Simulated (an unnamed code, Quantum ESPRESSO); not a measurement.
## MgNi3C (Pm-3m): zone-centre phonons

Which modes does MgNi3C (Pm-3m) have at the zone centre?

Program: Quantum ESPRESSO 7.5. Level of theory: DFT LDA, scalar-relativistic, plane waves, GBRV ultrasoft pseudopotentials. Results are calculated unless marked as measured.

**1. Starting point**

Symmetry: Pm-3m, No. 221, cubic system. Conventional cell: a = 3.809 Å, b = 3.809 Å, c = 3.809 Å, α = 90.00°, β = 90.00°, γ = 90.00°. Nearest to Mg lie 12 Ni at 2.69 Å. Ni has 2 C at 1.90 Å and 4 Mg at 2.69 Å and 8 Ni at 2.69 Å nearest. Nearest to C lie 6 Ni at 1.90 Å. Farther neighbours are not listed.

**2. A probe with smearing**

Before anything dear is run, a loose run with smearing shows whether this is a metal and how far the cell is from rest.

Input file probe.in:

```
 &control
    calculation='scf',
    prefix='x',
    outdir='./tmp',
    pseudo_dir='./pseudo',
    tprnfor=.true.,
    tstress=.true.,
    verbosity='high',
 /
 &system
    ibrav=0,
    nat=5,
    ntyp=3,
    ecutwfc=45.0,
    ecutrho=270.0,
    occupations='smearing',
    smearing='gaussian',
    degauss=0.01,
 /
 &electrons
    conv_thr=1.0d-07,
    mixing_beta=0.7,
    electron_maxstep=100,
 /
ATOMIC_SPECIES
 Mg     24.3050  Mg.upf
 Ni     58.6934  Ni.upf
 C      12.0110  C.upf
CELL_PARAMETERS angstrom
     3.808900000    0.000000000    0.000000000
     0.000000000    3.808900000    0.000000000
     0.000000000    0.000000000    3.808900000
ATOMIC_POSITIONS crystal
 Mg     0.000000000   0.000000000   0.000000000
 Ni     0.000000000   0.500000000   0.500000000
 Ni     0.500000000   0.000000000   0.500000000
 Ni     0.500000000   0.500000000   0.000000000
 C      0.500000000   0.500000000   0.500000000
K_POINTS automatic
 6 6 6 0 0 0
```

Started as:

```
$ OMP_NUM_THREADS=1 mpirun -n 4 pw.x -nk 4 -in probe.in > probe.out
```

The program printed:

```text
[banners, grids, parts of the stress and lines that vanish by symmetry left out]
Program PWSCF v.7.5
     Message from routine setup:
     using ibrav=0 with symmetry is DISCOURAGED, use correct ibrav instead
[...]
kinetic-energy cutoff     =      45.0000  Ry
     charge density cutoff     =     270.0000  Ry
     scf convergence threshold =      1.0E-07
[...]
Exchange-correlation= SLA  PZ   NOGX NOGC
                           (   1   1   0   0   0   0   0)
[...]
48 Sym. Ops., with inversion, found
[...]
(     0          1          0      )
                  (     0          0          1      )
[...]
(  0.0000000  1.0000000  0.0000000 )
                  (  0.0000000  0.0000000  1.0000000 )
[...]
(     0         -1          0      )
                  (     0          0          1      )
[...]
( -1.0000000  0.0000000  0.0000000 )
                  (  0.0000000  1.0000000  0.0000000 )
[...]
number of k points=    20  Gaussian smearing, width (Ry)=  0.0100
[...]
End of self-consistent calculation
[...]
the Fermi energy is    13.8542 ev
!    total energy              =   -1166.25149576 Ry
[...]
convergence has been achieved in  14 iterations
[...]
atom    1 type  1   force =     0.00000000    0.00000000    0.00000000
     atom    2 type  2   force =     0.00000000    0.00000000    0.00000000
     atom    3 type  2   force =     0.00000000    0.00000000    0.00000000
     atom    4 type  2   force =     0.00000000    0.00000000    0.00000000
     atom    5 type  3   force =     0.00000000    0.00000000    0.00000000
[...]
Total force =     0.000000     Total SCF correction =     0.000000
[...]
total   stress  (Ry/bohr**3)                   (kbar)     P=     -108.83
[...]
XML data file, charge density, pseudopotentials, collected wavefunctions

   JOB DONE.
```

Elapsed: 7 s, on 4 MPI ranks of Intel Xeon 6975P-C (Granite Rapids), shared host.

This step gave:

```yaml
volume_per_atom: 11.05 Å³
pressure: -10.88 GPa
gap_on_the_k_mesh: 0 eV
```

No gap opens on this mesh, so smearing is kept; the start stands at -11 GPa.

**3. Relaxing the cell and atoms**

The relaxation runs at a cutoff a fifth above that of the response, since stress converges more slowly with the basis than frequencies do. Forces and stress are brought to rest with tight thresholds.

Input file relax.in:

```
 &control
    calculation='vc-relax',
    prefix='x',
    outdir='./tmp',
    pseudo_dir='./pseudo',
    tprnfor=.true.,
    tstress=.true.,
    forc_conv_thr=2.0d-05,
    etot_conv_thr=1.0d-07,
    nstep=40,
 /
 &system
    ibrav=0,
    nat=5,
    ntyp=3,
    ecutwfc=54,
    ecutrho=324.0,
    occupations='smearing',
    smearing='mv',
    degauss=0.02,
 /
 &electrons
    conv_thr=1.0d-11,
    mixing_beta=0.7,
    electron_maxstep=100,
 /
 &ions
 /
 &cell
    press_conv_thr=0.2,
 /
ATOMIC_SPECIES
 Mg     24.3050  Mg.upf
 Ni     58.6934  Ni.upf
 C      12.0110  C.upf
CELL_PARAMETERS angstrom
     3.808900000    0.000000000    0.000000000
     0.000000000    3.808900000    0.000000000
     0.000000000    0.000000000    3.808900000
ATOMIC_POSITIONS crystal
 Mg     0.000000000   0.000000000   0.000000000
 Ni     0.000000000   0.500000000   0.500000000
 Ni     0.500000000   0.000000000   0.500000000
 Ni     0.500000000   0.500000000   0.000000000
 C      0.500000000   0.500000000   0.500000000
K_POINTS automatic
 8 8 8 0 0 0
```

Started as:

```
$ OMP_NUM_THREADS=1 mpirun -n 4 pw.x -nk 4 -in relax.in > relax.out
```

The program printed:

```text
[banners, grids, parts of the stress and lines that vanish by symmetry left out]
[banner, memory and clock lines left out]
Program PWSCF v.7.5

[...]
kinetic-energy cutoff     =      54.0000  Ry
     charge density cutoff     =     324.0000  Ry
     scf convergence threshold =      1.0E-11
[...]
energy convergence thresh.=      1.0E-07
     force convergence thresh. =      2.0E-05
     press convergence thresh. =      2.0E-01
     Exchange-correlation= SLA  PZ   NOGX NOGC
                           (   1   1   0   0   0   0   0)
[...]
48 Sym. Ops., with inversion, found
[...]
number of k points=    35  Marzari-Vanderbilt smearing, width (Ry)=  0.0200
[...]
End of self-consistent calculation
[...]
the Fermi energy is    13.9156 ev
!    total energy              =   -1166.25022996 Ry
[...]
convergence has been achieved in  18 iterations
[...]
atom    1 type  1   force =     0.00000000    0.00000000    0.00000000
     atom    2 type  2   force =     0.00000000    0.00000000    0.00000000
     atom    3 type  2   force =     0.00000000    0.00000000    0.00000000
     atom    4 type  2   force =     0.00000000    0.00000000    0.00000000
     atom    5 type  3   force =     0.00000000    0.00000000    0.00000000
     Total force =     0.000000     Total SCF correction =     0.000000
[...]
total   stress  (Ry/bohr**3)                   (kbar)     P=     -109.31
[...]
number of bfgs steps    =   0
[...]
CELL_PARAMETERS (angstrom)
[...]
ATOMIC_POSITIONS (crystal)
Mg               0.0000000000        0.0000000000        0.0000000000
Ni               0.0000000000        0.5000000000        0.5000000000
Ni               0.5000000000        0.0000000000        0.5000000000
Ni               0.5000000000        0.5000000000        0.0000000000
[...]
New effective cutoffs (rho, wfc):  336.23   56.05
[...]
End of self-consistent calculation
[...]
the Fermi energy is    14.9776 ev
!    total energy              =   -1166.25861100 Ry
[...]
convergence has been achieved in   9 iterations
[...]
atom    1 type  1   force =     0.00000000    0.00000000    0.00000000
     atom    2 type  2   force =     0.00000000    0.00000000    0.00000000
     atom    3 type  2   force =     0.00000000    0.00000000    0.00000000
     atom    4 type  2   force =     0.00000000    0.00000000    0.00000000
     atom    5 type  3   force =     0.00000000    0.00000000    0.00000000
     Total force =     0.000000     Total SCF correction =     0.000000
[...]
total   stress  (Ry/bohr**3)                   (kbar)     P=       -6.73
[...]
number of bfgs steps    =   1
[...]
CELL_PARAMETERS (angstrom)
[...]
ATOMIC_POSITIONS (crystal)
[...]
New effective cutoffs (rho, wfc):  337.04   56.18
[...]
End of self-consistent calculation
[...]
the Fermi energy is    15.0473 ev
!    total energy              =   -1166.25863646 Ry
[...]
convergence has been achieved in  10 iterations
[...]
atom    1 type  1   force =     0.00000000    0.00000000    0.00000000
     atom    2 type  2   force =     0.00000000    0.00000000    0.00000000
     atom    3 type  2   force =     0.00000000    0.00000000    0.00000000
     atom    4 type  2   force =     0.00000000    0.00000000    0.00000000
[...]
Total force =     0.000000     Total SCF correction =     0.000000
[...]
total   stress  (Ry/bohr**3)                   (kbar)     P=        0.78
[...]
number of bfgs steps    =   2
[...]
CELL_PARAMETERS (angstrom)
[...]
ATOMIC_POSITIONS (crystal)
[...]
New effective cutoffs (rho, wfc):  336.95   56.17
[...]
End of self-consistent calculation
[...]
the Fermi energy is    15.0401 ev
!    total energy              =   -1166.25863680 Ry
[...]
convergence has been achieved in   8 iterations
[...]
Total force =     0.000000     Total SCF correction =     0.000000
[...]
total   stress  (Ry/bohr**3)                   (kbar)     P=        0.00
[...]
number of bfgs steps    =   3
[...]
small trust_radius: resetting bfgs history
[...]
CELL_PARAMETERS (angstrom)
[...]
ATOMIC_POSITIONS (crystal)
[...]
New effective cutoffs (rho, wfc):  336.95   56.17
[...]
End of self-consistent calculation
[...]
the Fermi energy is    15.0401 ev
!    total energy              =   -1166.25863680 Ry
[...]
convergence has been achieved in   3 iterations
[...]
atom    3 type  2   force =     0.00000000    0.00000000    0.00000000
     atom    4 type  2   force =     0.00000000    0.00000000    0.00000000
     atom    5 type  3   force =     0.00000000    0.00000000    0.00000000
     Total force =     0.000000     Total SCF correction =     0.000000
[...]
total   stress  (Ry/bohr**3)                   (kbar)     P=       -0.00
[...]
bfgs converged in   5 scf cycles and   4 bfgs steps
[...]
End of BFGS Geometry Optimization
     Final enthalpy           =   -1166.2586367973 Ry
     File ./tmp/x.bfgs deleted, as requested
[...]
CELL_PARAMETERS (angstrom)
[...]
ATOMIC_POSITIONS (crystal)
[...]
Ni               0.5000000000        0.5000000000        0.0000000000
C                0.5000000000        0.5000000000        0.5000000000
[...]
Final scf calculation at the relaxed structure.
[...]
kinetic-energy cutoff     =      54.0000  Ry
     charge density cutoff     =     324.0000  Ry
     scf convergence threshold =      1.0E-13
[...]
press convergence thresh. =      2.0E-01
     Exchange-correlation= SLA  PZ   NOGX NOGC
                           (   1   1   0   0   0   0   0)
[...]
48 Sym. Ops., with inversion, found
[...]
number of k points=    35  Marzari-Vanderbilt smearing, width (Ry)=  0.0200
[...]
c_bands:  4 eigenvalues not converged
     c_bands:  3 eigenvalues not converged
     c_bands:  1 eigenvalues not converged
     c_bands:  1 eigenvalues not converged
[...]
c_bands:  2 eigenvalues not converged
     c_bands:  1 eigenvalues not converged
[...]
End of self-consistent calculation
[...]
the Fermi energy is    15.0402 ev
!    total energy              =   -1166.25836875 Ry
[...]
convergence has been achieved in  19 iterations
[...]
atom    1 type  1   force =     0.00000000    0.00000000    0.00000000
     atom    2 type  2   force =     0.00000000    0.00000000    0.00000000
     atom    3 type  2   force =     0.00000000    0.00000000    0.00000000
     atom    4 type  2   force =     0.00000000    0.00000000    0.00000000
     atom    5 type  3   force =     0.00000000    0.00000000    0.00000000
     Total force =     0.000000     Total SCF correction =     0.000000
[...]
total   stress  (Ry/bohr**3)                   (kbar)     P=       -0.24
[...]
XML data file, charge density, pseudopotentials, collected wavefunctions
```

Elapsed: 58 s, on 4 MPI ranks.

Relaxation path:

```csv
step,energy less that of the first step (eV),largest force (eV/Å),pressure (GPa),volume (Å³)
1,0.0000,0.0000,-10.93,55.26
2,-0.1140,0.0000,-0.67,52.24
3,-0.1144,0.0000,0.08,52.05
4,-0.1144,0.0000,0.00,52.07
5,-0.1144,0.0000,0.00,52.07
6,-0.1107,0.0000,-0.02,52.07
```

```csv
"conventional cell, symmetrised",before,after,change
a (Å),3.809,3.734,-2.0 %
b (Å),3.809,3.734,-2.0 %
c (Å),3.809,3.734,-2.0 %
volume (Å³/atom),11.05,10.41,-5.8 %
```

The last row of the table of steps is pw.x's closing run on a basis chosen anew for the final cell, so its energy can jump.

This step gave:

| Property | Result |
| --- | --- |
| volume per atom | 10.41 Å³ |
| pressure | -0.02400 GPa |

The volume changes by -5.8 % from the cell with which this run began.

**4. Self-consistent run for the response**

The response is built on this ground state, so it is converged far tighter than an energy would need. Smearing stays on, as the first look found no gap above 0.3 eV.

Input file scf.in:

```
 &control
    calculation='scf',
    prefix='x',
    outdir='./tmp',
    pseudo_dir='./pseudo',
    tprnfor=.true.,
    tstress=.true.,
 /
 &system
    ibrav=0,
    nat=5,
    ntyp=3,
    ecutwfc=45.0,
    ecutrho=270.0,
    occupations='smearing',
    smearing='mv',
    degauss=0.02,
 /
 &electrons
    conv_thr=1.0d-12,
    mixing_beta=0.7,
    electron_maxstep=100,
 /
ATOMIC_SPECIES
 Mg     24.3050  Mg.upf
 Ni     58.6934  Ni.upf
 C      12.0110  C.upf
CELL_PARAMETERS angstrom
     3.734142061    0.000000000    0.000000000
     0.000000000    3.734142061    0.000000000
     0.000000000    0.000000000    3.734142061
ATOMIC_POSITIONS crystal
 Mg     0.000000000   0.000000000   0.000000000
 Ni     0.000000000   0.500000000   0.500000000
 Ni     0.500000000   0.000000000   0.500000000
 Ni     0.500000000   0.500000000   0.000000000
 C      0.500000000   0.500000000   0.500000000
K_POINTS automatic
 8 8 8 0 0 0
```

Started as:

```
$ OMP_NUM_THREADS=1 mpirun -n 4 pw.x -nk 4 -in scf.in > scf.out
```

The program printed:

```text
[banners, grids, parts of the stress and lines that vanish by symmetry left out]
[banner, memory and clock lines left out]
Program PWSCF v.7.5

[...]
kinetic-energy cutoff     =      45.0000  Ry
     charge density cutoff     =     270.0000  Ry
     scf convergence threshold =      1.0E-12
[...]
Exchange-correlation= SLA  PZ   NOGX NOGC
                           (   1   1   0   0   0   0   0)
[...]
48 Sym. Ops., with inversion, found
[...]
number of k points=    35  Marzari-Vanderbilt smearing, width (Ry)=  0.0200
[...]
End of self-consistent calculation
[...]
the Fermi energy is    15.0408 ev
!    total energy              =   -1166.25735708 Ry
[...]
convergence has been achieved in  18 iterations
[...]
atom    1 type  1   force =     0.00000000    0.00000000    0.00000000
     atom    2 type  2   force =     0.00000000    0.00000000    0.00000000
     atom    3 type  2   force =     0.00000000    0.00000000    0.00000000
     atom    4 type  2   force =     0.00000000    0.00000000    0.00000000
     atom    5 type  3   force =     0.00000000    0.00000000    0.00000000
     Total force =     0.000000     Total SCF correction =     0.000000
[...]
total   stress  (Ry/bohr**3)                   (kbar)     P=       -0.79
[...]
XML data file, charge density, pseudopotentials, collected wavefunctions
```

Elapsed: 12 s, on 4 MPI ranks.

Read from the output:

- pressure: -0.079 GPa

The cell stands at -0.079 GPa, close enough for phonons.

(Continued in part 2 of 3.)

[Host names and launcher messages were left out of these logs when they were recorded.]

[Logs are printed without paths, hosts, clocks, repeated set-up lines and the standing remarks that a program may print on its own settings, such as how far it seeks lower states.]

[Hosts, paths, dates, database ids (printed as entryN), source tags and the programs' standing remarks are cut or masked in the printed files.]
